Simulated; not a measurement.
# Ag(111) with 4 thermally displaced layers, 2x2: scattering by thermal displacements

Aim: the resistivity of Ag at 500 K from frozen thermal displacements between perfect leads. The measured value for the pure metal at this temperature is 2.87 µΩ cm (CRC Handbook of Chemistry and Physics, 84th ed., 2003, Electrical Resistivity of Pure Metals).

Calculated with an electronic-structure code; plane-wave DFT, PBE, PAW files; ballistic transport by layer matching (Landauer), zero bias; PAW set soft_1.

### Step 1. The starting structure

The cell holds 40 atoms: 40 Ag. Its edges and angles: a = 5.779 Å, b = 5.779 Å, c = 23.651 Å, α = 93.5°, β = 86.5°, γ = 120.0°. It derives from Ag. Regions: lead, 24 atoms (24 Ag); scattering region, 16 atoms (16 Ag). The structure is stacked along c, and the current runs across the ab planes.

### Step 2. With 4 displaced layers

Each atom of 4 layers is moved at random, by amounts drawn from a normal law 0.1158 Å wide in each direction from the Debye model (225 K) at 500 K. The layers about the cell's end stay perfect and serve as the lead. Disorder leaves little or no symmetry, which makes such runs dear. Energies from -0.05 to 0.05 eV in steps of 0.05 eV are too few for the program's thermal sum, so it prints no conductance; for a metal the transmission near the Fermi level serves, at a fraction of the cost.

input.yaml reads:

```yaml
crystal:
  lattice:
    - [5.7787594586, 0.0, 0.0]
    - [-2.8893797293, 5.0045524935, 0.0]
    - [1.4446898646, -0.8340920822, 23.5916866996]
  atoms:
    - { symbol: Ag, position: [0.9916666667, 0.0083333333, 0.05] }
    - { symbol: Ag, position: [0.9916666667, 0.5083333333, 0.05] }
    - { symbol: Ag, position: [0.4916666667, 0.0083333333, 0.05] }
    - { symbol: Ag, position: [0.4916666667, 0.5083333333, 0.05] }
    - { symbol: Ag, position: [0.1416666667, 0.3583333333, 0.15] }
    - { symbol: Ag, position: [0.1416666667, 0.8583333333, 0.15] }
    - { symbol: Ag, position: [0.6416666667, 0.3583333333, 0.15] }
    - { symbol: Ag, position: [0.6416666667, 0.8583333333, 0.15] }
    - { symbol: Ag, position: [0.2916666667, 0.2083333333, 0.25] }
    - { symbol: Ag, position: [0.2916666667, 0.7083333333, 0.25] }
    - { symbol: Ag, position: [0.7916666667, 0.2083333333, 0.25] }
    - { symbol: Ag, position: [0.7916666667, 0.7083333333, 0.25] }
    - { symbol: Ag, position: [0.9530221288, 0.0831371006, 0.3536386917] }
    - { symbol: Ag, position: [0.9758754109, 0.5947897958, 0.3440847857] }
    - { symbol: Ag, position: [0.4139226354, 0.0276982459, 0.3494712995] }
    - { symbol: Ag, position: [0.4610137456, 0.558231194, 0.3524330945] }
    - { symbol: Ag, position: [0.0558341706, 0.4109932601, 0.4455499751] }
    - { symbol: Ag, position: [0.1367098952, 0.9296225224, 0.4546580961] }
    - { symbol: Ag, position: [0.5970575196, 0.4230468547, 0.4532280163] }
    - { symbol: Ag, position: [0.5791096166, 0.8967352489, 0.4494368537] }
    - { symbol: Ag, position: [0.2228969374, 0.244354513, 0.548609585] }
    - { symbol: Ag, position: [0.2372434154, 0.7747532816, 0.5421686127] }
    - { symbol: Ag, position: [0.751375364, 0.2434175132, 0.5473212807] }
    - { symbol: Ag, position: [0.7131419624, 0.7547944797, 0.5487848194] }
    - { symbol: Ag, position: [0.8892519774, 0.0960637925, 0.6504600258] }
    - { symbol: Ag, position: [0.933316488, 0.6173243594, 0.6471851216] }
    - { symbol: Ag, position: [0.4087833446, 0.1058398127, 0.6529139157] }
    - { symbol: Ag, position: [0.4009965767, 0.5977094434, 0.6405288149] }
    - { symbol: Ag, position: [0.0416666667, 0.4583333333, 0.75] }
    - { symbol: Ag, position: [0.0416666667, 0.9583333333, 0.75] }
    - { symbol: Ag, position: [0.5416666667, 0.4583333333, 0.75] }
    - { symbol: Ag, position: [0.5416666667, 0.9583333333, 0.75] }
    - { symbol: Ag, position: [0.1916666667, 0.3083333333, 0.85] }
    - { symbol: Ag, position: [0.1916666667, 0.8083333333, 0.85] }
    - { symbol: Ag, position: [0.6916666667, 0.3083333333, 0.85] }
    - { symbol: Ag, position: [0.6916666667, 0.8083333333, 0.85] }
    - { symbol: Ag, position: [0.8416666667, 0.1583333333, 0.95] }
    - { symbol: Ag, position: [0.8416666667, 0.6583333333, 0.95] }
    - { symbol: Ag, position: [0.3416666667, 0.1583333333, 0.95] }
    - { symbol: Ag, position: [0.3416666667, 0.6583333333, 0.95] }
kpoints:
  mp_grid: { grid: [4, 4, 1] }
hamiltonian:
  xc: pbe
  pseudopotentials: { kind: paw, paw: { folder: soft_1 } }
scf:
  occupations: { method: fermi_dirac, width: 0.1 }
output:
  transmission: { leads: [[0, 4]], kmesh: [8, 8], e_range: [-0.05, 0.05], de: 0.05 }
  write_potential: true
  write_density: true
  volumetric_format: npy
  elf: true
```

Command:

```bash
$ dft run input.yaml --threads 4 --pin off --max-ram 15360MiB --backend cpu --events-out ev --progress --plain --runs-dir out
```

Numbers of over 12 decimals in the logs are rounded to 6 here.

The program printed:

```text
Engine: dft, aarch64-unknown-linux-gnu
Pseudopotentials: kind: paw
Pseudopotential: Ag, paw, valence charge 19, recommended cutoff 420 eV (normal), soft_1/Ag.paw
Functional definition: PBE
  parameter kappa = 0.804
  parameter beta = 0.066725
  exchange = pbe_x(kappa = kappa, mu = beta*pi^2/3)
  correlation = pbe_c(beta = beta)
Crystal: 40 atoms, lattice volume = 682.274 Å³
Basis set: ecut = 420 eV, 13363 PW (Γ)
Bands: 456, of which v1, the nominal top of the filled ones, is band 380 counted from 1 (379 counted from 0)
Symmetry: 1 space group operations
Space group: P1 (ITA 1), of the structure as read, at distance tolerance 8.8e-5 Å
k-points: 10 of 16 (time reversal used)
Non-local potential: Ag, projectors of the file, l = 0: 3, l = 1: 2, l = 2: 2, l = 3: 1
PAW form: soft (Blöchl's): semilocal exchange-correlation on the pseudo side does not see the compensation charge
PAW one-centre angular grid: Ag, 590 points (default); XC on 64 Gauss nodes
Initial density: superposition of atomic densities (chi_scale 0.1, normalization cell)
Initial wavefunctions: pseudopotential atomic-orbital guess
Functional: x = pbe(κ = 0.804, μ = 0.219515), c = pbe(β = 0.066725)
SCF iter   1: F=—  HF=-303631.961193 eV  |F-HF|=—  |Δ(HF+E_count)|=         —  Δρ=7.05e-2  dr2=3.63e1  ethr=3.10e-3  ⟨swp⟩=4.0  Hψ=13567  notcnv=0  defer=91
preconditioner: auto → Kerker (q_TF=auto, 2.778 Å⁻¹)  [metal: Δε(μ)=0.041 eV  Ē_g=10.264 eV  σ=0.100 eV  W_gap=0.10  n_scr=260 (ndim 8)  ℏωp=29.8 eV  f_vac=0.000  D(μ)=14.38/eV (n_scr^D=80)]
SCF iter   2: F=—  HF=-303623.423837 eV  |F-HF|=—  |Δ(HF+E_count)|=    8.54e0  Δρ=2.47e-2  dr2=4.50e0  ethr=3.10e-3  ⟨swp⟩=2.3  Hψ=7439  notcnv=0  defer=540
SCF iter   3: F=—  HF=-303622.294427 eV  |F-HF|=—  |Δ(HF+E_count)|=    1.13e0  Δρ=9.64e-3  dr2=5.15e-1  ethr=5.92e-4  ⟨swp⟩=2.1  Hψ=6382  notcnv=0  defer=540
SCF iter   4: F=—  HF=-303622.283007 eV  |F-HF|=—  |Δ(HF+E_count)|=   1.14e-2  Δρ=2.21e-3  dr2=1.88e-2  ethr=6.78e-5  ⟨swp⟩=2.5  Hψ=7442  notcnv=0  defer=538
SCF iter   5: F=—  HF=-303622.290187 eV  |F-HF|=—  |Δ(HF+E_count)|=   7.18e-3  Δρ=3.83e-4  dr2=1.01e-3  ethr=2.48e-6  ⟨swp⟩=2.0  Hψ=6226  notcnv=0  defer=538
SCF iter   6: F=—  HF=-303622.290595 eV  |F-HF|=—  |Δ(HF+E_count)|=   4.08e-4  Δρ=2.10e-4  dr2=5.30e-4  ethr=1.33e-7  ⟨swp⟩=2.1  Hψ=7828  notcnv=0  defer=538
SCF iter   7: F=—  HF=-303622.290580 eV  |F-HF|=—  |Δ(HF+E_count)|=   1.57e-5  Δρ=5.06e-5  dr2=2.63e-5  ethr=6.97e-8  ⟨swp⟩=2.1  Hψ=7702  notcnv=0  defer=538
SCF iter   8: F=—  HF=-303622.290727 eV  |F-HF|=—  |Δ(HF+E_count)|=   1.47e-4  Δρ=1.95e-5  dr2=4.85e-6  ethr=3.46e-9  ⟨swp⟩=1.7  Hψ=5551  notcnv=0  defer=538
SCF iter   9: F=—  HF=-303622.290727 eV  |F-HF|=—  |Δ(HF+E_count)|=   1.77e-7  Δρ=4.23e-6  dr2=6.34e-7  ethr=6.38e-10  ⟨swp⟩=2.5  Hψ=6744  notcnv=0  defer=538
SCF iter  10: F=—  HF=-303622.290727 eV  |F-HF|=—  |Δ(HF+E_count)|=   1.40e-9  Δρ=2.18e-6  dr2=1.08e-7  ethr=1.32e-11  ⟨swp⟩=7.8  Hψ=16310  notcnv=0
SCF iter  11: F=-303622.290727 eV  HF=-303622.290727 eV  |F-HF|=3.14e-8  |Δ(HF+E_count)|=   4.19e-9  Δρ=9.55e-7  dr2=3.25e-8  ethr=1.32e-11  ⟨swp⟩=2.0  Hψ=8398  notcnv=0
SCF 1 converged in 11 iterations: F = -303622.290727 eV  dr2 = 3.25e-8
  greatest PAW one-centre occupation: 1.001 electrons in one spin orbital (limit 2), on the Ag atom at site 19 (counted from 0), in its partial waves of l = 0
transmission: 108 of 1020 steps passed
transmission: 207 of 1020 steps passed
[...]
transmission: 1020 of 1020 steps passed
SCF converged after 11 iterations
Free energy (F): -303622.290727 eV
Harris-Foulkes:  -303622.290727 eV  (|F-HF|=3.14e-8)
Internal energy: -303621.857015 eV  (E = F + TS)
E sigma→0 (E₀):  -303622.073871 eV
Entropy (-TS):   -0.433712 eV (-10.843 meV/atom)
Fermi energy:    17.233076 eV
--- Per-component energies (eV) ---
  E_band       = -9462.778966
  E_kinetic    = 18721.717064
  E_local      = -83850.396672  (includes V_loc(G=0)·N_el)
  E_nonlocal   = 1267.822718
  E_hartree    = 41232.308886
  E_xc         = -6371.024420
  E_vxc        = -8065.174168  (∫ρ·V_xc dr)
  E_paw        = -158213.876305  (= ΣΔE_a)
  E_vpaw       = -20001.371626  (= ΣTr[D̂ρ^β])
  E_aug_tail   = 0.014960  (compensation charges beyond the density's cutoff)
  E_ewald      = -116408.423246
  E_smearing   = -0.433712  (= −TS)
  E_closure    = -0.000000  (closes the sum)
  Σ components = -303622.290727   (vs F -303622.290727, Δ=0.00e0)
--- Band table (eV; the first three rows and the last of 10) ---
  k-point 0: bands = [... 376 lower, 17.3889, 17.6671, 17.7128, 17.7383, 17.7738, 17.9914, 18.0649, 18.1971, ... 72 higher]
  k-point 1: bands = [... 376 lower, 16.8307, 16.8533, 16.9719, 17.0901, 17.1542, 17.2935, 17.5440, 17.7194, ... 72 higher]
  k-point 2: bands = [... 376 lower, 16.7744, 16.8411, 16.9885, 17.0024, 17.3213, 17.3468, 17.5981, 17.6385, ... 72 higher]
  k-point 9: bands = [... 376 lower, 16.8076, 16.8552, 16.8986, 16.9309, 17.5515, 17.5792, 17.5892, 17.6247, ... 72 higher]
--- Transmission ---
  basis      : 253 plane waves across, 30 finite elements along
  points     : 34, standing for a mesh of 8 x 8
  energies   : 3 from -0.050000 to 0.050000 eV about the Fermi level, 0.050000 eV apart; the leads are filled to 0.000000 eV, and channels, transmission and decay are at 0.000000 eV
  crystal 0  : Ag4, at the sites [0, 4], period 2.3592 Å, over 14.16 Å; its Hamiltonian steps by up to 5.3 meV
    offset         : up to 0.0000 Å between an atom of the period and one for which it stands
    channels       : 3.234375e0 a spin
    conductance    : none, the energies end too early or step too widely for 300 K: set another output.transmission.e_range or a lower de, or, where they end at an eighth of basis.ecutwfc, a higher one
  junction   : crystal 0 to crystal 0, 0.70 to 21.93 Å
    transmission   : 3.154200e0 a spin
    conductance    : none, the energies end too early or step too widely for 300 K: set another output.transmission.e_range or a lower de, or, where they end at an eighth of basis.ecutwfc, a higher one
```

The job ended after 6.7 min (4 threads of Arm Neoverse V2, shared host; peak memory 6 GiB).

The column dr2 measures how far the density is from self-consistency, as an energy; F and HF (Harris–Foulkes) agree once it is small.

Numbers from this step:

```
free energy                                    : -303622.2907 eV
energy at zero smearing                        : -303622.0739 eV
Fermi energy                                   : 17.23 eV
cell area                                      : 28.92 Å²
transmission per spin nearest the Fermi level  : 3.154
open channels per spin nearest the Fermi level : 3.234
step of the lead's potential                   : 5.3 meV
```

Per spin. Table of transmission, zone mean by energy, zero at the Fermi level:

| energy (eV) | transmission, zone mean |
| --- | --- |
| -0.0500 | 3.15 |
| 0.0000 | 3.15 |
| 0.0500 | 3.16 |

Per spin. The open channels, zone mean, lead stays at 3.23 for energy from -0.05 to 0.05 eV.

Transmission over k1 and k2. At 0.0000 eV from the Fermi level.

Ten even steps from '_' (2.75) to '@' (3.88):
```
..@@::::@@::::::
::::%%::@@..::::
::::::____..::::
@@%%##......##%%
::::::..____::::
::::::..@@::%%::
..::::::@@::::@@
@@::::::@@::::::
```
Columns: k1 (b1) from -0.5 to 0.375; rows upwards: k2 (b2) from -0.5 to 0.375.

Open channels over k1 and k2. At 0.0000 eV from the Fermi level.

Ten even steps from '_' (3.00) to '@' (4.00):
```
__@@____@@______
____@@__@@______
________________
@@@@@@______@@@@
________________
________@@__@@__
________@@____@@
@@______@@______
```
Columns: k1 (b1) from -0.5 to 0.375; rows upwards: k2 (b2) from -0.5 to 0.375.

Electrostatic potential energy in the cb plane at fractional x = 0.953, with atoms of Ag within 0.2 Å of it. With pseudopotentials it is smooth inside the atoms' cores, unlike the true potential.

Ten even steps from '0' (-11 eV) to '9' (20 eV), each cell a mean:
```
99999889998312589987799998999987689950000699
89998557999878999864579988899999999950001699
68986225899989999864579998999987789973014899
58986225898545899976789999999841026997678999
78997667884000489998999999999611203899999999
99999889960251179999999999999503603899889999
99999999960240279988899999999610105886436899
99999999973001588633589998999853258962002699
89998778997556897200169987899998899950000599
78997436899989996100168876689999899961002799
57985224899877887200379876789986458985336999
68986446898421478755799988899840004899889999
89998778995011048999999999999710202899999999
99999999983065038999999999999710103898768999
99999999984011059999999999999841026884113799
```
Columns run along c (16.0 Å, from fractional 0.16 to 0.84 of the cell; values clipped at the 3rd and 97th percentile), rows up along b (5.8 Å). Atoms in or near the plane, at fractional coordinates: Ag at (0.35, 0.08), Ag at (0.34, 0.59), Ag at (0.65, 0.62).

Valence density in the cb plane at fractional x = 0.953, with atoms of Ag within 0.2 Å of it. It is the smooth field of the valence electrons, not physical close to the nuclei.

Ten steps, logarithmic in the rise over the least value, from '0' (0 e/Å³) to '9' (18 e/Å³), each cell a mean:
```
00000111001455310012110011100012211136886310
11001332100121100123310011100000100136875210
21112443100111000123310011100012211024653100
31113443111333100112210000000135652111221000
21001332114676310001100000000268974100100000
10000111126998510000000000001379984101111000
00000000126998510111100000000268863112443100
00000000024776311244310001100134531125775200
10001221112332112577521112110011110136886310
21012343100111012577521122210001110125775200
31113443100122112466420122210013331113442100
21012342101355421233200011100146763101110000
10001221013688731010000001100258974100000000
00000000014899741000000001100258874111221000
00000000013788630000000001000135642114554200
```
Columns run along c (16.0 Å, from fractional 0.16 to 0.84 of the cell), rows up along b (5.8 Å). Atoms in or near the plane, at fractional coordinates: Ag at (0.35, 0.08), Ag at (0.34, 0.59), Ag at (0.65, 0.62).

ELF in the cb plane at fractional x = 0.953, with atoms of Ag within 0.2 Å of it. It is the smooth field of the valence electrons, not physical close to the nuclei.

Ten even steps from '0' (0.15) to '9' (0.75), each cell a mean:
```
00000000000233200000000000000001100014664100
00000121000000000012100000000000000014664100
10001332000000000012200000000000100003442000
10001331000121000001100000000024431000110000
10000110002454200000000000000147852000000000
00000000014796300000000000000258963000000000
00000000014796300000000000000146642001221000
00000000003554100122100000000013320013553100
00000010000121001345310001000000000014664100
10001221000000001455410011100000000014553100
10001332000000000344300001000001210001221000
10001221000233200111000000000024542000000000
00000000001477420000000000000146753000000000
00000000002699520000000000000136752000110000
00000000002576410000000000000024431002442000
```
Columns run along c (16.0 Å, from fractional 0.16 to 0.84 of the cell), rows up along b (5.8 Å). Atoms in or near the plane, at fractional coordinates: Ag at (0.35, 0.08), Ag at (0.34, 0.59), Ag at (0.65, 0.62).

Over the solved energies the transmission per spin lies between 3.15 and 3.16, out of 3.23 channels of the lead on average (up to 3.23).

(Continued in part 2 of 2.)

[Logs are printed without paths, hosts, clocks, repeated set-up lines and the standing remarks that a program may print on its own settings, such as how far it seeks lower states.]

[Hosts, paths, dates, database ids (printed as entryN), source tags and the programs' standing remarks are cut or masked in the printed files.]
